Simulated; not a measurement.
# Cr(100) / 5.5 Å vacuum / Pd(100): current against voltage, part 2 of 2

Do two unlike metals across vacuum rectify? Test case: Cr(100) / 5.5 Å vacuum / Pd(100).

unnamed code; plane-wave DFT, LDA, PAW files; density and current solved under bias between two reservoirs (Landauer), atoms on ideal sites; PAW set soft_1 (the session's first sound run).

So far: The starting structure; Current against voltage.

## (2) Current against voltage (continued)

Valence density in the ca plane at fractional y = 0.000, with atoms of Cr and Pd within 0.2 Å of it. It is the smooth field of the valence electrons, not physical close to the nuclei.

Ten steps, logarithmic in the rise over the least value, from '0' (0 e/Å³) to '9' (18 e/Å³), each cell a mean:
```
62123798621237985100000000147987311125898631
32112465321224653100000000125665211113576421
22112222211122221000000000012332111112333211
11111111111111111000000000001111111111121111
21111222211112211000000000011222111111222111
22112344221123442100000000023553211112454321
52122687521236874100000000136886311124787521
63123799621248996200000000148997411125899631
```
Columns run along c (16.0 Å, from fractional 0.38 to 0.62 of the cell), rows up along a (2.9 Å). Atoms in or near the plane, at fractional coordinates: Cr at (0.41, 0.00), Cr at (0.46, 0.00), Pd at (0.54, 0.00), Pd at (0.60, 0.00).

The biased cycles converged, and the potential of a lead differs from one period to the next by at most 55 meV, more than the few hundredths of an eV wanted.

By hand: at 0.6 V the transmission averages 0.0515 per spin between −V/2 and V/2, so I ≈ G0 T V = 7.748×10⁻⁵ S × 0.0515 × 0.6 V = 2.4e-6 A, against 2.4e-6 A from the program's sum.

## (3) Differences of the sweep

This step: plane-wave DFT, LDA, PAW files; density and current solved under bias between two reservoirs (Landauer), differences of the sweep; PAW set soft_1.

Table of dI/dV by differences by bias:

| bias (V) | dI/dV by differences (G0 a cell) |
| --- | --- |
| -0.450 | 0.0882 |
| -0.150 | 0.0758 |
| 0.150 | 0.0592 |
| 0.450 | 0.0443 |

Rectification, by row:

| \|V\| (V) | I(+V) / \|I(-V)\| |
| --- | --- |
| 0.3 | 0.7806 |
| 0.6 | 0.6309 |

## (4) The same junction, with changed settings

A repeat with a changed input, to see how far the result depends on it.

This step: plane-wave DFT, LDA, PAW files; density and current solved under bias between two reservoirs (Landauer), atoms on ideal sites; changed: output.current_voltage.bias = [-0.1, 0.2, -0.3], output.current_voltage.fermi_cutoff = 24; PAW set soft_1.

Input file input.yaml:

```yaml
crystal:
  lattice:
    - [2.8839, 0.0, 0.0]
    - [0.0, 2.8839, 0.0]
    - [0.0, 0.0, 65.5699791505]
  atoms:
    - { symbol: Cr, position: [0.0, 0.0, 0.1067561724] }
    - { symbol: Cr, position: [0.5, 0.5, 0.1287471814] }
    - { symbol: Cr, position: [0.0, 0.0, 0.1507381904] }
    - { symbol: Cr, position: [0.5, 0.5, 0.1727291993] }
    - { symbol: Cr, position: [0.0, 0.0, 0.1947202083] }
    - { symbol: Cr, position: [0.5, 0.5, 0.2167112173] }
    - { symbol: Cr, position: [0.0, 0.0, 0.2387022263] }
    - { symbol: Cr, position: [0.5, 0.5, 0.2606932352] }
    - { symbol: Cr, position: [0.0, 0.0, 0.2826842442] }
    - { symbol: Cr, position: [0.5, 0.5, 0.3046752532] }
    - { symbol: Cr, position: [0.0, 0.0, 0.3266662622] }
    - { symbol: Cr, position: [0.5, 0.5, 0.3486572712] }
    - { symbol: Cr, position: [0.0, 0.0, 0.3706482801] }
    - { symbol: Cr, position: [0.5, 0.5, 0.3926392891] }
    - { symbol: Cr, position: [0.0, 0.0, 0.4146302981] }
    - { symbol: Cr, position: [0.5, 0.5, 0.4366213071] }
    - { symbol: Cr, position: [0.0, 0.0, 0.458612316] }
    - { symbol: Pd, position: [0.0, 0.0, 0.5424921658] }
    - { symbol: Pd, position: [0.5, 0.5, 0.5694730628] }
    - { symbol: Pd, position: [0.0, 0.0, 0.5964539599] }
    - { symbol: Pd, position: [0.5, 0.5, 0.623434857] }
    - { symbol: Pd, position: [0.0, 0.0, 0.650415754] }
    - { symbol: Pd, position: [0.5, 0.5, 0.6773966511] }
    - { symbol: Pd, position: [0.0, 0.0, 0.7043775482] }
    - { symbol: Pd, position: [0.5, 0.5, 0.7313584452] }
    - { symbol: Pd, position: [0.0, 0.0, 0.7583393423] }
    - { symbol: Pd, position: [0.5, 0.5, 0.7853202393] }
    - { symbol: Pd, position: [0.0, 0.0, 0.8123011364] }
    - { symbol: Pd, position: [0.5, 0.5, 0.8392820335] }
    - { symbol: Pd, position: [0.0, 0.0, 0.8662629305] }
    - { symbol: Pd, position: [0.5, 0.5, 0.8932438276] }
kpoints:
  mp_grid: { grid: [7, 7, 1] }
hamiltonian:
  xc: lda
  pseudopotentials: { kind: paw, paw: { folder: soft_1 }, xc_functional: pbe }
scf:
  occupations: { method: fermi_dirac, width: 0.1 }
  max_iter: 80
output:
  current_voltage:
    leads: [[7, 9], [23, 25]]
    bias: [-0.1, 0.2, -0.3]
    kmesh: [14, 14]
    de: 0.036
    electrode_ends: [16, 17]
    fermi_cutoff: 24
  write_potential: true
  write_density: true
  volumetric_format: npy
```

Started as:

```bash
> dft run input.yaml --threads 4 --pin off --max-ram 15360MiB --backend cpu --events-out ev --progress --plain --runs-dir out
```

Numbers of over 12 decimals in the logs are rounded to 6 here.

Log:

```text
[...]
Crystal: 31 atoms, lattice volume = 545.338 Å³
Basis set: ecut = 420 eV, 10599 PW (Γ)
Bands: 294, of which v1, the nominal top of the filled ones, is band 245 counted from 1 (244 counted from 0)
Symmetry: 8 space group operations
[...]
k-points: 10 of 49
[...]
SCF iter   1: F=—  HF=-152443.470182 eV  |F-HF|=—  |Δ(HF+E_count)|=         —  Δρ=4.09e-1  dr2=2.07e5  ethr=3.10e-3  ⟨swp⟩=6.9  Hψ=10865  notcnv=0
[...]
SCF iter  16: F=-152308.642549 eV  HF=-152308.642549 eV  |F-HF|=3.02e-8  |Δ(HF+E_count)|=   4.54e-9  Δρ=2.07e-6  dr2=4.89e-8  ethr=2.04e-11  ⟨swp⟩=7.7  Hψ=8503  notcnv=0
SCF 1 converged in 16 iterations: F = -152308.642549 eV  dr2 = 4.89e-8
[...]
bias +0 V, iteration  1: dr2 5.15e-1 eV, mean Fermi level 12.9786 eV
bias +0 V, iteration  2: dr2 7.90e-3 eV, mean Fermi level 12.9797 eV
bias +0 V, iteration  3: dr2 2.71e-3 eV, mean Fermi level 12.9797 eV
bias +0 V, iteration  4: dr2 5.14e-4 eV, mean Fermi level 12.9805 eV
bias +0 V, iteration  5: dr2 1.97e-4 eV, mean Fermi level 12.9804 eV
bias +0 V, iteration  6: dr2 3.03e-5 eV, mean Fermi level 12.9808 eV
bias +0 V, iteration  7: dr2 9.57e-6 eV, mean Fermi level 12.9809 eV
bias +0 V, iteration  8: dr2 2.31e-6 eV, mean Fermi level 12.9808 eV
bias +0 V, iteration  9: dr2 4.26e-7 eV, mean Fermi level 12.9808 eV
bias +0 V, iteration 10: dr2 1.30e-7 eV, mean Fermi level 12.9808 eV
bias +0 V, iteration 11: dr2 1.94e-8 eV, mean Fermi level 12.9808 eV
bias -0.1 V, iteration  1: dr2 7.04e1 eV, mean Fermi level 12.9788 eV
bias -0.1 V, iteration  2: dr2 1.75e1 eV, mean Fermi level 12.9800 eV
bias -0.1 V, iteration  3: dr2 2.50e-3 eV, mean Fermi level 12.9808 eV
bias -0.1 V, iteration  4: dr2 3.84e-4 eV, mean Fermi level 12.9808 eV
bias -0.1 V, iteration  5: dr2 1.61e-5 eV, mean Fermi level 12.9807 eV
bias -0.1 V, iteration  6: dr2 8.53e-6 eV, mean Fermi level 12.9805 eV
bias -0.1 V, iteration  7: dr2 1.73e-6 eV, mean Fermi level 12.9805 eV
bias -0.1 V, iteration  8: dr2 1.27e-7 eV, mean Fermi level 12.9805 eV
bias -0.1 V, iteration  9: dr2 3.07e-8 eV, mean Fermi level 12.9805 eV
bias +0.2 V, iteration  1: dr2 2.20e-2 eV, mean Fermi level 12.9814 eV
bias +0.2 V, iteration  2: dr2 1.91e-4 eV, mean Fermi level 12.9816 eV
bias +0.2 V, iteration  3: dr2 4.99e-5 eV, mean Fermi level 12.9816 eV
bias +0.2 V, iteration  4: dr2 1.35e-5 eV, mean Fermi level 12.9816 eV
bias +0.2 V, iteration  5: dr2 1.39e-6 eV, mean Fermi level 12.9816 eV
bias +0.2 V, iteration  6: dr2 5.97e-7 eV, mean Fermi level 12.9817 eV
bias +0.2 V, iteration  7: dr2 7.97e-8 eV, mean Fermi level 12.9817 eV
bias -0.3 V, iteration  1: dr2 1.82e-2 eV, mean Fermi level 12.9798 eV
bias -0.3 V, iteration  2: dr2 2.04e-2 eV, mean Fermi level 12.9800 eV
bias -0.3 V, iteration  3: dr2 7.28e-3 eV, mean Fermi level 12.9801 eV
bias -0.3 V, iteration  4: dr2 1.25e-3 eV, mean Fermi level 12.9803 eV
bias -0.3 V, iteration  5: dr2 3.27e-4 eV, mean Fermi level 12.9803 eV
bias -0.3 V, iteration  6: dr2 1.14e-4 eV, mean Fermi level 12.9802 eV
bias -0.3 V, iteration  7: dr2 3.25e-5 eV, mean Fermi level 12.9802 eV
bias -0.3 V, iteration  8: dr2 1.04e-5 eV, mean Fermi level 12.9802 eV
bias -0.3 V, iteration  9: dr2 2.02e-6 eV, mean Fermi level 12.9802 eV
bias -0.3 V, iteration 10: dr2 2.38e-8 eV, mean Fermi level 12.9802 eV
transmission: 123 of 1224 steps passed
transmission: 247 of 1224 steps passed
[...]
transmission: 1224 of 1224 steps passed
[...]
SCF converged after 16 iterations
Free energy (F): -152308.642549 eV
[...]
Internal energy: -152307.303607 eV  (E = F + TS)
E sigma→0 (E₀):  -152307.973078 eV
Entropy (-TS):   -1.338942 eV (-43.192 meV/atom)
Fermi energy:    12.976679 eV
[...]
--- Band table (eV; the first three rows and the last of 10) ---
  k-point 0: bands = [... 241 lower, 12.6741, 12.7005, 12.7064, 12.7492, 12.7492, 12.8016, 12.8352, 12.8508, ... 45 higher]
  k-point 1: bands = [... 241 lower, 12.6591, 12.7079, 12.7284, 12.7752, 12.7950, 12.9356, 12.9738, 12.9882, ... 45 higher]
  k-point 2: bands = [... 241 lower, 12.6938, 12.7500, 12.9060, 12.9097, 12.9104, 12.9143, 12.9613, 13.0272, ... 45 higher]
  k-point 9: bands = [... 241 lower, 13.2170, 13.4411, 13.8552, 13.8609, 13.8759, 13.8765, 13.8955, 13.9670, ... 45 higher]
--- Current–voltage curve ---
[...]
electrodes : end at 30.07 and 35.57 Å
  density    : 326 bands, filled at a thermal energy of 1.000e-1 eV; current at 300 K
[...]
-0.1    -5.7422e-7          -3.2745e-7           -5.6434e-7       3.7021e-9     -0.097          -1.20e-3           52.9   9
[...]
-0.3    -1.7624e-6          -1.3919e-6           -1.7647e-6       2.2650e-8     -0.289          -3.83e-3           53.0   10
  At 0 V the conductance is 5.5842e-6 S, 6.7143e13 S/m².
```

The job ended after 21 min (4 threads of Arm Neoverse V1, shared host; peak memory 4 GiB).

This step gave:

* conductance at 0 V: 6.71e13 S/m²
* conductance at 0 V per cell: 0.07207 G₀
* current at -0.1 V: -5.74e-7 A
* voltage drop at -0.1 V: -0.09651 V
* current at 0.2 V: 9.73e-7 A
* voltage drop at 0.2 V: 0.1953 V
* I/V at the lowest positive bias, per cell: 0.06276 G₀

Cell area 8.317 Å². Current through one cell, I against bias:

| bias (V) | current through one cell, I (μA) |
| --- | --- |
| -0.300 | -1.76 |
| -0.100 | -0.574 |
| 0.000 | 0 |
| 0.200 | 0.973 |

Curves for up to five of the biases; the window between the two Fermi levels is ±V/2. Table of transmission per spin, zone mean by energy, zero at the mean Fermi level; read off at these points:

| energy (eV) | 0 V | -0.1 V | 0.2 V | -0.3 V |
| --- | --- | --- | --- | --- |
| -0.792 | - | - | - | 0.0133 |
| -0.720 | - | - | 0.0193 | 0.0159 |
| -0.648 | 0.0172 | 0.0151 | 0.0151 | 0.0163 |
| -0.612 | 0.0143 | 0.0157 | 0.0275 | 0.0531 |
| -0.540 | 0.0160 | 0.0260 | 0.0140 | 0.0443 |
| -0.468 | 0.0362 | 0.0647 | 0.0126 | 0.0350 |
| -0.432 | 0.0521 | 0.0461 | 0.0192 | 0.0354 |
| -0.396 | 0.0441 | 0.0504 | 0.0277 | 0.0397 |
| -0.360 | 0.0518 | 0.0325 | 0.0416 | 0.0369 |
| -0.288 | 0.0471 | 0.0459 | 0.0476 | 0.0555 |
| -0.216 | 0.0474 | 0.0529 | 0.0415 | 0.0646 |
| -0.144 | 0.0575 | 0.0622 | 0.0488 | 0.0724 |
| -0.108 | 0.0619 | 0.0666 | 0.0503 | 0.0767 |
| -0.036 | 0.0687 | 0.0732 | 0.0587 | 0.0767 |
| 0.000 | 0.0725 | 0.0791 | 0.0632 | 0.0750 |
| 0.036 | 0.0782 | 0.0751 | 0.0671 | 0.0767 |
| 0.108 | 0.0719 | 0.0584 | 0.0747 | 0.0746 |
| 0.144 | 0.0694 | 0.0715 | 0.0830 | 0.0799 |
| 0.216 | 0.0716 | 0.0735 | 0.0696 | 0.107 |
| 0.288 | 0.0810 | 0.0987 | 0.0712 | 0.0802 |
| 0.360 | 0.102 | 0.0831 | 0.0750 | 0.0703 |
| 0.396 | 0.0854 | 0.0849 | 0.0920 | 0.0687 |
| 0.468 | 0.0583 | 0.0694 | 0.0965 | 0.0765 |
| 0.540 | 0.0698 | 0.0750 | 0.0853 | 0.0987 |
| 0.612 | 0.0807 | 0.0991 | 0.0987 | 0.0930 |
| 0.648 | 0.100 | 0.104 | 0.0735 | 0.0821 |
| 0.720 | - | - | 0.0962 | 0.0901 |
| 0.792 | - | - | - | 0.0394 |

Table of open channels of the leads at 0 V, zone mean by energy, zero at the Fermi level:

| energy (eV) | channels left | channels right |
| --- | --- | --- |
| -0.648 | 1.38 | 2.39 |
| -0.612 | 1.38 | 2.43 |
| -0.576 | 1.30 | 2.41 |
| -0.504 | 1.36 | 2.45 |
| -0.468 | 1.36 | 2.53 |
| -0.432 | 1.32 | 2.45 |
| -0.396 | 1.23 | 2.47 |
| -0.324 | 1.28 | 2.55 |
| -0.288 | 1.28 | 2.55 |
| -0.252 | 1.32 | 2.47 |
| -0.216 | 1.32 | 2.53 |
| -0.144 | 1.23 | 2.40 |
| -0.108 | 1.23 | 2.03 |
| -0.072 | 1.26 | 1.91 |
| -0.036 | 1.28 | 1.80 |
| 0.000 | 1.34 | 1.80 |
| 0.036 | 1.38 | 1.76 |
| 0.072 | 1.52 | 1.70 |
| 0.108 | 1.48 | 1.43 |
| 0.144 | 1.52 | 1.43 |
| 0.216 | 1.52 | 1.31 |
| 0.252 | 1.60 | 1.21 |
| 0.288 | 1.87 | 1.07 |
| 0.324 | 1.89 | 0.934 |
| 0.396 | 2.11 | 0.872 |
| 0.432 | 2.13 | 0.811 |
| 0.468 | 2.15 | 0.811 |
| 0.504 | 2.38 | 0.832 |
| 0.576 | 2.46 | 0.709 |
| 0.612 | 2.42 | 0.740 |
| 0.648 | 2.52 | 0.760 |

Table of Hartree potential energy less that at 0 V, planar mean by z:

| z (Å) | -0.1 V (eV) | 0.2 V (eV) | -0.3 V (eV) |
| --- | --- | --- | --- |
| 0.0 | -0.00283 | 0.00566 | -0.00733 |
| 2.5 | -0.0267 | 0.0532 | -0.0789 |
| 5.0 | -0.0484 | 0.0962 | -0.144 |
| 7.5 | -0.0501 | 0.101 | -0.150 |
| 10.0 | -0.0503 | 0.101 | -0.150 |
| 12.5 | -0.0501 | 0.100 | -0.150 |
| 15.0 | -0.0497 | 0.1000 | -0.148 |
| 17.5 | -0.0491 | 0.0993 | -0.146 |
| 20.0 | -0.0481 | 0.0983 | -0.143 |
| 22.5 | -0.0474 | 0.0969 | -0.141 |
| 25.0 | -0.0464 | 0.0947 | -0.139 |
| 27.5 | -0.0468 | 0.0947 | -0.141 |
| 30.0 | -0.0501 | 0.0999 | -0.150 |
| 32.5 | 0.00254 | -0.0123 | -0.00418 |
| 35.0 | 0.0477 | -0.0964 | 0.144 |
| 37.5 | 0.0484 | -0.0973 | 0.145 |
| 40.0 | 0.0484 | -0.0972 | 0.145 |
| 42.5 | 0.0488 | -0.0979 | 0.146 |
| 45.0 | 0.0485 | -0.0977 | 0.145 |
| 47.5 | 0.0489 | -0.0980 | 0.147 |
| 50.0 | 0.0492 | -0.0984 | 0.148 |
| 52.5 | 0.0492 | -0.0983 | 0.148 |
| 55.0 | 0.0496 | -0.0990 | 0.149 |
| 57.5 | 0.0495 | -0.0985 | 0.149 |
| 60.0 | 0.0479 | -0.0956 | 0.144 |
| 62.5 | 0.0267 | -0.0526 | 0.0809 |
| 65.0 | 0.00264 | -0.00517 | 0.00906 |

With the changed settings the conductance at 0 V moves by -0.19 % from the earlier run's 6.7e13 S/m².

## (5) Outcome

| Quantity | Value |
| --- | --- |
| conductance at 0 V | 6.7e13 S/m² |
| current density at -0.6 V | -4.58e13 A/m² |
| current density at -0.3 V | -2.12e13 A/m² |
| current density at 0.3 V | 1.65e13 A/m² |
| current density at 0.6 V | 2.89e13 A/m² |
| voltage drop at 0.6 V | 0.591 V |

**Reading.** The junction passes 2.9e13 A/m² at 0.6 V and has a conductance of 6.7e13 S/m² at 0 V. With 0.072 G0 per surface cell the junction lies between tunnelling and contact. 98.4 % of the bias falls between the cuts in the two leads at 0.6 V, the rest at the reservoirs. The leads' potential fails to repeat by up to 55 meV, more than the few hundredths of an eV wanted. On every other k-point the current differs by up to 52 % (at 0.6 V), so these currents give the order of magnitude alone. The runs have no spin polarisation, although Cr can order magnetically, which would change the channels. Pd(100) is stretched by 4.8 % in plane to fit Cr(100), at its own atomic volume.

[Logs are printed without paths, hosts, clocks, repeated set-up lines and the standing remarks that a program may print on its own settings, such as how far it seeks lower states.]

[Hosts, paths, dates, database ids (printed as entryN), source tags and the programs' standing remarks are cut or masked in the printed files.]
